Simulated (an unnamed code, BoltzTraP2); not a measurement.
**Strain and the band edges of Li3SF (invented, antiperovskite type)**

What does a small strain do to the gap and valleys of Li3SF (invented, antiperovskite type)? The cell was relaxed beforehand at this level; its volume lies 36.8 % under that of the starting entry.

Method: DFT PBEsol, scalar-relativistic, plane waves, PAW, in the unnamed code.

**1. Set-up**

Symmetry: Pm-3m, No. 221, cubic system. The conventional cell has a = 4.463 Å, b = 4.463 Å, c = 4.463 Å, α = 90.00°, β = 90.00°, γ = 90.00°. Nearest to F lie 12 Li at 3.16 Å. Nearest to S lie 6 Li at 2.23 Å. Nearest to Li lie 2 S at 2.23 Å. Farther neighbours and most contacts between anions are not listed.

**2. Tight relaxation**

The runs that follow take small differences, which need a base closer to rest than an ordinary relaxation gives.

Input file input.yaml:

```yaml
crystal:
  lattice:
    - [4.4631002012, 0.0, 0.0]
    - [0.0, 4.4631002012, 0.0]
    - [0.0, 0.0, 4.4631002012]
  atoms:
    - { symbol: F, position: [0.0, 0.0, 0.0] }
    - { symbol: S, position: [0.5, 0.5, 0.5] }
    - { symbol: Li, position: [0.5, 0.5, 0.0] }
    - { symbol: Li, position: [0.5, 0.0, 0.5] }
    - { symbol: Li, position: [0.0, 0.5, 0.5] }
kpoints:
  mp_grid: { grid: [6, 6, 6] }
hamiltonian:
  xc: pbesol
scf:
  occupations: { method: fixed }
output:
  forces: true
  stress: true
  eigenvalues: true
relax:
  adjacent_minimum: "off"
  f_tol: 0.001
  max_steps: 60
  cell: { stress_tol: 0.01 }
```

Launch:

```
$ dft run input.yaml --threads 4 --pin off --max-ram 9216MiB --backend cpu --events-out ev --progress --plain --runs-dir out
```

Numbers of over 12 decimals in the logs are rounded to 6 here.

Log:

```text
Engine: dft, x86_64-unknown-linux-gnu
Pseudopotentials: kind: paw
Pseudopotential: F, paw, valence charge 7, recommended cutoff 420 eV (normal), F.paw
Pseudopotential: S, paw, valence charge 6, recommended cutoff 420 eV (normal), S.paw
Pseudopotential: Li, paw, valence charge 3, recommended cutoff 420 eV (normal), Li.paw
Functional definition: PBEsol
  exchange = pbesol_x
[...]
cell:  # Å, volume = 88.9017 Å³
    - [4.4631002012, 0.0, 0.0]
    - [0.0, 4.4631002012, 0.0]
    - [0.0, 0.0, 4.4631002012]
  atoms:
    - { symbol: F, position: [0.0, 0.0, 0.0] }
    - { symbol: S, position: [0.5, 0.5, 0.5] }
    - { symbol: Li, position: [0.5, 0.5, 0.0] }
    - { symbol: Li, position: [0.5, 0.0, 0.5] }
    - { symbol: Li, position: [0.0, 0.5, 0.5] }
[key lines of the parts left out:]
SCF converged after 6 iterations
Free energy (F): -2298.846102 eV
Fermi energy:    -0.394181 eV
P = ⅓ Tr σ = 0.0017 GPa (0.017 kbar)
```

Run time: 0.52 s. Hardware: 4 threads of AMD EPYC 9R45, shared host; peak memory 0.4 GiB; 1.6 s of CPU time.

Little changed from the start: no atom moved by 0.005 Å and no cell edge by 0.1 %.

Numbers from this step:

```yaml
free_energy: -2298.8461 eV
pressure: 0.001701 GPa
energy_per_atom: -459.7692 eV
volume_per_atom: 17.78 Å³
vbm_k: 0, -0.5, -0.5
cbm_k: 0, 0, 0
gap_on_the_ground_state_mesh: 3.901 eV
direct_gap_on_the_ground_state_mesh: 4.086 eV
```

**3. Curvature at the band edges**

Central differences along 13 directions give the curvature at each extremum. Two step lengths are used, which the caption names.

input.yaml, the sections that differ from step 2:

```yaml
scf:
  occupations: { method: gaussian, width: 0.01 }
  n_extra_bands: 11
output:
  eigenvalues: true
  eigenstates:
    kpoints:
      - [0.0, 0.0, 0.0]
      - [0.005682596, 0.0, 0.0]
      - [0.0, 0.005682596, 0.0]
      - [0.0, 0.0, 0.005682596]
      - [0.004018202, 0.004018202, 0.0]
      - [0.004018202, -0.004018202, 0.0]
      - [0.004018202, 0.0, 0.004018202]
      - [0.004018202, 0.0, -0.004018202]
      [... 151 more points cut here ...]
checkpoint:
  read: start.run
  write: ck
  compress: false
  write_wavefunctions: false
  write_every: 100000
# crystal, kpoints, hamiltonian: as in step 2
# relax: removed
```

Log:

```text
Warning: checkpoint.read: basis.xc_grid differs: saved 2, current 1 (points along each axis for each point of the dense box; where the key is left out runs that use forces, runs that use the stress, dielectric runs by a finite field, finite-displacement phonons, runs of phonons.displacement_patterns under a GGA or a meta-GGA, phonons by method: dfpt, dielectric runs by the response, runs on support functions, runs on [...]
[...]
--- Band table (eV; the first three rows and the last of 20) ---
  k-point 0: bands = [... 7 lower, -1.7970, -0.5796, -0.5796, -0.5796, 3.5064, 7.3452, 7.3452, 9.6714, ... 7 higher]
  k-point 1: bands = [... 7 lower, -1.7304, -0.7001, -0.6215, -0.6215, 3.8927, 7.2028, 7.4359, 8.6106, ... 7 higher]
  k-point 2: bands = [... 7 lower, -1.5715, -0.9213, -0.7306, -0.7306, 4.8538, 6.7792, 7.5989, 7.5989, ... 7 higher]
  k-point 19: bands = [... 7 lower, -1.1830, -1.0841, -1.0841, -1.0841, 4.8045, 4.8045, 4.8045, 9.5184, ... 7 higher]
[key lines of the parts left out:]
SCF converged after 2 iterations
Free energy (F): -2298.846029 eV
Fermi energy:    1.556178 eV
```

The job ended after 0.89 s (4 threads; peak memory 0.47 GiB; 3.1 s of CPU time).

Numbers from this step:

```yaml
free_energy: -2298.8460 eV
gap: 3.901 eV
least_direct_gap_at_the_extrema: 4.086 eV
```

Principal masses from central differences at 0.008 and 0.03 1/Å; none where several bands meet, where no mass tensor could be fitted or where the gap at the point is too small for a parabola. Band extrema:

```tsv
band	point	k1	k2	k3	valleys in the zone	degeneracy	E - E_VBM (eV)	direct gap there (eV)	m1 (m_e)	m2 (m_e)	m3 (m_e)	DOS mass of one valley (m_e)	conductivity mass (m_e)	non-parabolicity (1/eV)
conduction	Γ	0	0	0	1	1	3.901	4.086	0.515	0.515	0.515	0.515	0.515	-
conduction	M	0	-0.5	-0.5	3	1	4.14	4.14	0.485	0.485	0.802	0.573	0.558	-
valence	M	0	-0.5	-0.5	3	2	0	4.14	-	-	-	-	-	-
```

The refined gap is 3.901 eV, within a few meV of the value on the ground-state mesh.

**4. Strained cell: uniform, +0.5 %**

Uniform scaling of the cell gives the volume potentials and the stiffness against it.

The cell differs from the one that the last finished run ended in (a 4.463 → 4.485 Å, b 4.463 → 4.485 Å, c 4.463 → 4.485 Å).

Input file input.yaml:

```yaml
crystal:
  lattice:
    - [4.4854157022, 0.0, 0.0]
    - [0.0, 4.4854157022, 0.0]
    - [0.0, 0.0, 4.4854157022]
  atoms:
    - { symbol: F, position: [0.0, 0.0, 0.0] }
    - { symbol: S, position: [0.5, 0.5, 0.5] }
    - { symbol: Li, position: [0.5, 0.5, 0.0] }
    - { symbol: Li, position: [0.5, 0.0, 0.5] }
    - { symbol: Li, position: [0.0, 0.5, 0.5] }
kpoints:
  mp_grid: { grid: [4, 4, 4] }
hamiltonian:
  xc: pbesol
scf:
  occupations: { method: gaussian, width: 0.01 }
  n_extra_bands: 8
output:
  forces: true
  stress: true
  eigenvalues: true
  eigenstates:
    kpoints:
      - [0.0, 0.0, 0.0]
      - [0.0, 0.5, 0.5]
      - [0.5, 0.0, 0.5]
      - [0.5, 0.5, 0.0]
      - [0.0, 0.5, 0.5]
      - [0.5, 0.0, 0.5]
      - [0.5, 0.5, 0.0]
  write_potential: true
  volumetric_format: npy
```

Log:

```text
[...]
Crystal: 5 atoms, lattice volume = 90.242 Å³
Basis set: ecut = 420 eV, 1791 PW (Γ), exchange–correlation on 60×60×60 points (8 copies of the dense FFT grid, shifted against one another)
Bands: 19, of which v1, the nominal top of the filled ones, is band 11 counted from 1 (10 counted from 0)
Symmetry: 48 space group operations
[...]
k-points: 10 of 64
[...]
k-point 0: bands = [... 7 lower, -1.8417, -0.6336, -0.6336, -0.6336, 3.3964, 7.2255, 7.2255, 9.5187, ... 4 higher]
  k-point 1: bands = [... 7 lower, -1.7051, -0.8611, -0.7212, -0.7212, 4.2062, 6.9067, 7.4286, 7.9226, ... 4 higher]
  k-point 2: bands = [... 7 lower, -1.5251, -1.0685, -0.8520, -0.8520, 5.7853, 5.8843, 7.1454, 7.1454, ... 4 higher]
  k-point 9: bands = [... 7 lower, -1.2522, -1.1203, -1.1203, -1.1203, 4.7213, 4.7213, 4.7213, 9.4014, ... 4 higher]
[key lines of the parts left out:]
SCF converged after 7 iterations
Free energy (F): -2298.844012 eV
Fermi energy:    1.468955 eV
P = ⅓ Tr σ = -0.4248 GPa (-4.248 kbar)
```

It took 0.32 s on 4 threads; peak memory 0.4 GiB.

A gap read on the k-mesh alone can miss the band edges.

From the run's Fermi level; bands 1 to 11 are filled. Levels at the listed points:

```tsv
k1	k2	k3	band 9 (eV)	band 10 (eV)	band 11 (eV)	band 12 (eV)	band 13 (eV)	band 14 (eV)
0	0	0	-2.103	-2.103	-2.103	1.927	5.756	5.756
0	0.5	0.5	-2.277	-1.927	-1.927	2.21	5.599	5.599
0.5	0	0.5	-2.277	-1.927	-1.927	2.21	5.599	5.599
0.5	0.5	0	-2.277	-1.927	-1.927	2.21	5.599	5.599
0	0.5	0.5	-2.277	-1.927	-1.927	2.21	5.599	5.599
0.5	0	0.5	-2.277	-1.927	-1.927	2.21	5.599	5.599
0.5	0.5	0	-2.277	-1.927	-1.927	2.21	5.599	5.599
```

The pressure is -0.42 GPa.

**5. Strained cell: uniform, -0.5 %**

The same strain reversed: the difference of the two runs gives the linear term.

The cell differs from the one that the last finished run ended in (a 4.485 → 4.441 Å, b 4.485 → 4.441 Å, c 4.485 → 4.441 Å).

Changes to input.yaml since step 4:

```diff
@@ -2,5 +2,5 @@
   lattice:
-    - [4.4854157022, 0.0, 0.0]
-    - [0.0, 4.4854157022, 0.0]
-    - [0.0, 0.0, 4.4854157022]
+    - [4.4407847002, 0.0, 0.0]
+    - [0.0, 4.4407847002, 0.0]
+    - [0.0, 0.0, 4.4407847002]
   atoms:
```

Log:

```text
[...]
Crystal: 5 atoms, lattice volume = 87.575 Å³
Basis set: ecut = 420 eV, 1743 PW (Γ), exchange–correlation on 60×60×60 points (8 copies of the dense FFT grid, shifted against one another)
Bands: 19, of which v1, the nominal top of the filled ones, is band 11 counted from 1 (10 counted from 0)
Symmetry: 48 space group operations
[...]
k-points: 10 of 64
[...]
k-point 0: bands = [... 7 lower, -1.7511, -0.5242, -0.5242, -0.5242, 3.6191, 7.4671, 7.4671, 9.8268, ... 4 higher]
  k-point 1: bands = [... 7 lower, -1.6063, -0.7636, -0.6188, -0.6188, 4.4468, 7.1555, 7.6622, 8.1412, ... 4 higher]
  k-point 2: bands = [... 7 lower, -1.4110, -0.9857, -0.7634, -0.7634, 6.0634, 6.1369, 7.3453, 7.3453, ... 4 higher]
  k-point 9: bands = [... 7 lower, -1.1117, -1.0468, -1.0468, -1.0468, 4.8895, 4.8895, 4.8895, 9.6378, ... 4 higher]
[key lines of the parts left out:]
SCF converged after 7 iterations
Free energy (F): -2298.844173 eV
Fermi energy:    1.645944 eV
P = ⅓ Tr σ = 0.4562 GPa (4.562 kbar)
```

Run time: 0.31 s. Hardware: 4 threads; peak memory 0.4 GiB.

From the run's Fermi level; bands 1 to 11 are filled. Levels at the listed points:

```tsv
k1	k2	k3	band 9 (eV)	band 10 (eV)	band 11 (eV)	band 12 (eV)	band 13 (eV)	band 14 (eV)
0	0	0	-2.17	-2.17	-2.17	1.973	5.821	5.821
0	0.5	0.5	-2.362	-1.973	-1.973	2.168	5.61	5.61
0.5	0	0.5	-2.362	-1.973	-1.973	2.168	5.61	5.61
0.5	0.5	0	-2.362	-1.973	-1.973	2.168	5.61	5.61
0	0.5	0.5	-2.362	-1.973	-1.973	2.168	5.61	5.61
0.5	0	0.5	-2.362	-1.973	-1.973	2.168	5.61	5.61
0.5	0.5	0	-2.362	-1.973	-1.973	2.168	5.61	5.61
```

The pressure is 0.46 GPa.

The run ends at a pressure of 0.46 GPa.

**6. Strained cell: along z, +0.5 %**

A stretch along z lowers the symmetry: it can split degenerate edges and shift valleys on the z axis against those on x and y.

The cell differs from the one that the last finished run ended in (a 4.441 → 4.463 Å, b 4.441 → 4.463 Å, c 4.441 → 4.485 Å).

Changes to input.yaml since step 5:

```diff
@@ -2,5 +2,5 @@
   lattice:
-    - [4.4407847002, 0.0, 0.0]
-    - [0.0, 4.4407847002, 0.0]
-    - [0.0, 0.0, 4.4407847002]
+    - [4.4631002012, 0.0, 0.0]
+    - [0.0, 4.4631002012, 0.0]
+    - [0.0, 0.0, 4.4854157022]
   atoms:
```

Log:

```text
[...]
Crystal: 5 atoms, lattice volume = 89.346 Å³
Basis set: ecut = 420 eV, 1743 PW (Γ), exchange–correlation on 60×60×60 points (8 copies of the dense FFT grid, shifted against one another)
Bands: 19, of which v1, the nominal top of the filled ones, is band 11 counted from 1 (10 counted from 0)
Symmetry: 16 space group operations
[...]
k-points: 18 of 64
[...]
k-point 0: bands = [... 7 lower, -1.8103, -0.5988, -0.5988, -0.5950, 3.4696, 7.2787, 7.3319, 9.6049, ... 4 higher]
  k-point 1: bands = [... 7 lower, -1.6735, -0.8269, -0.6887, -0.6887, 4.2830, 6.9749, 7.5306, 8.0106, ... 4 higher]
  k-point 2: bands = [... 7 lower, -1.4924, -1.0399, -0.8225, -0.8225, 5.8647, 5.9702, 7.2357, 7.2357, ... 4 higher]
  k-point 17: bands = [... 7 lower, -1.2035, -1.0972, -1.0972, -1.0941, 4.7524, 4.7888, 4.7888, 9.4652, ... 4 higher]
[key lines of the parts left out:]
SCF converged after 7 iterations
Free energy (F): -2298.845464 eV
Fermi energy:    1.527520 eV
P = ⅓ Tr σ = -0.1417 GPa (-1.417 kbar)
```

Elapsed: 0.37 s, on 4 threads; peak memory 0.42 GiB; 1.1 s of CPU time.

From the run's Fermi level; bands 1 to 11 are filled. Levels at the listed points:

```tsv
k1	k2	k3	band 9 (eV)	band 10 (eV)	band 11 (eV)	band 12 (eV)	band 13 (eV)	band 14 (eV)
0	0	0	-2.126	-2.126	-2.123	1.942	5.751	5.804
0	0.5	0.5	-2.304	-1.943	-1.942	2.202	5.601	5.628
0.5	0	0.5	-2.304	-1.943	-1.942	2.202	5.601	5.628
0.5	0.5	0	-2.307	-1.945	-1.945	2.183	5.579	5.579
0	0.5	0.5	-2.304	-1.943	-1.942	2.202	5.601	5.628
0.5	0	0.5	-2.304	-1.943	-1.942	2.202	5.601	5.628
0.5	0.5	0	-2.307	-1.945	-1.945	2.183	5.579	5.579
```

At this level the gap is 3.88 eV on the k-mesh of the self-consistent run, which can miss the band edges.

**7. Strained cell: along z, -0.5 %**

The same strain reversed: the difference of the two runs gives the linear term.

The cell differs from the one that the last finished run ended in (c 4.485 → 4.441 Å).

Changes to input.yaml since step 6:

```diff
@@ -4,3 +4,3 @@
     - [0.0, 4.4631002012, 0.0]
-    - [0.0, 0.0, 4.4854157022]
+    - [0.0, 0.0, 4.4407847002]
   atoms:
```

Log:

```text
[...]
Crystal: 5 atoms, lattice volume = 88.457 Å³
Basis set: ecut = 420 eV, 1743 PW (Γ), exchange–correlation on 60×60×60 points (8 copies of the dense FFT grid, shifted against one another)
Bands: 19, of which v1, the nominal top of the filled ones, is band 11 counted from 1 (10 counted from 0)
Symmetry: 16 space group operations
[...]
k-points: 18 of 64
[...]
k-point 0: bands = [... 7 lower, -1.7783, -0.5637, -0.5600, -0.5600, 3.5437, 7.3588, 7.4129, 9.7152, ... 4 higher]
  k-point 1: bands = [... 7 lower, -1.6391, -0.7990, -0.6524, -0.6524, 4.3676, 7.0856, 7.5585, 8.0518, ... 4 higher]
  k-point 2: bands = [... 7 lower, -1.4450, -1.0155, -0.7942, -0.7942, 5.9819, 6.0484, 7.2532, 7.2532, ... 4 higher]
  k-point 17: bands = [... 7 lower, -1.1581, -1.0737, -1.0707, -1.0707, 4.8204, 4.8204, 4.8573, 9.5447, ... 4 higher]
[key lines of the parts left out:]
SCF converged after 7 iterations
Free energy (F): -2298.845446 eV
Fermi energy:    1.586843 eV
P = ⅓ Tr σ = 0.1517 GPa (1.517 kbar)
```

Run time: 0.35 s. Hardware: 4 threads; peak memory 0.41 GiB; 1 s of CPU time.

From the run's Fermi level; bands 1 to 11 are filled. Levels at the listed points:

```tsv
k1	k2	k3	band 9 (eV)	band 10 (eV)	band 11 (eV)	band 12 (eV)	band 13 (eV)	band 14 (eV)
0	0	0	-2.151	-2.147	-2.147	1.957	5.772	5.826
0	0.5	0.5	-2.335	-1.96	-1.96	2.175	5.58	5.607
0.5	0	0.5	-2.335	-1.96	-1.96	2.175	5.58	5.607
0.5	0.5	0	-2.332	-1.957	-1.957	2.194	5.63	5.63
0	0.5	0.5	-2.335	-1.96	-1.96	2.175	5.58	5.607
0.5	0	0.5	-2.335	-1.96	-1.96	2.175	5.58	5.607
0.5	0.5	0	-2.332	-1.957	-1.957	2.194	5.63	5.63
```

The run ends at a pressure of 0.15 GPa.

**8. Strained cell: shear along [111], +0.5 %**

A shear along [111] gives the trigonal potential and C44.

The cell differs from the one that the last finished run ended in (c 4.441 → 4.463 Å, α 90.0 → 89.4°, β 90.0 → 89.4°, γ 90.0 → 89.4°).

Changes to input.yaml since step 7:

```diff
@@ -2,5 +2,5 @@
   lattice:
-    - [4.4631002012, 0.0, 0.0]
-    - [0.0, 4.4631002012, 0.0]
-    - [0.0, 0.0, 4.4407847002]
+    - [4.4631002012, 0.022315501, 0.022315501]
+    - [0.022315501, 4.4631002012, 0.022315501]
+    - [0.022315501, 0.022315501, 4.4631002012]
   atoms:
```

Log:

```text
[...]
Crystal: 5 atoms, lattice volume = 88.895 Å³
Basis set: ecut = 420 eV, 1755 PW (Γ), exchange–correlation on 60×60×60 points (8 copies of the dense FFT grid, shifted against one another)
Bands: 19, of which v1, the nominal top of the filled ones, is band 11 counted from 1 (10 counted from 0)
Symmetry: 12 space group operations
[...]
k-points: 13 of 64
[...]
k-point 0: bands = [... 7 lower, -1.7918, -0.5983, -0.5691, -0.5691, 3.5067, 7.3463, 7.3463, 9.5499, ... 4 higher]
  k-point 1: bands = [... 7 lower, -1.6482, -0.8129, -0.6746, -0.6651, 4.3254, 7.0283, 7.5457, 8.0130, ... 4 higher]
  k-point 2: bands = [... 7 lower, -1.4540, -1.0275, -0.8116, -0.8048, 5.9210, 6.0096, 7.2256, 7.2673, ... 4 higher]
  k-point 12: bands = [... 7 lower, -1.1677, -1.0848, -1.0832, -1.0832, 4.7313, 4.8427, 4.8427, 9.5181, ... 4 higher]
[key lines of the parts left out:]
SCF converged after 7 iterations
Free energy (F): -2298.845457 eV
Fermi energy:    1.561711 eV
P = ⅓ Tr σ = 0.0016 GPa (0.016 kbar)
```

The job ended after 0.35 s (4 threads; peak memory 0.4 GiB; 0.95 s of CPU time).

(Continued in part 2 of 2.)

[Launcher and loader lines and one remark on files are left out of these logs.]

[Logs are printed without paths, hosts, clocks, repeated set-up lines and the standing remarks that a program may print on its own settings, such as how far it seeks lower states.]

[Hosts, paths, dates, database ids (printed as entryN), source tags and the programs' standing remarks are cut or masked in the printed files.]
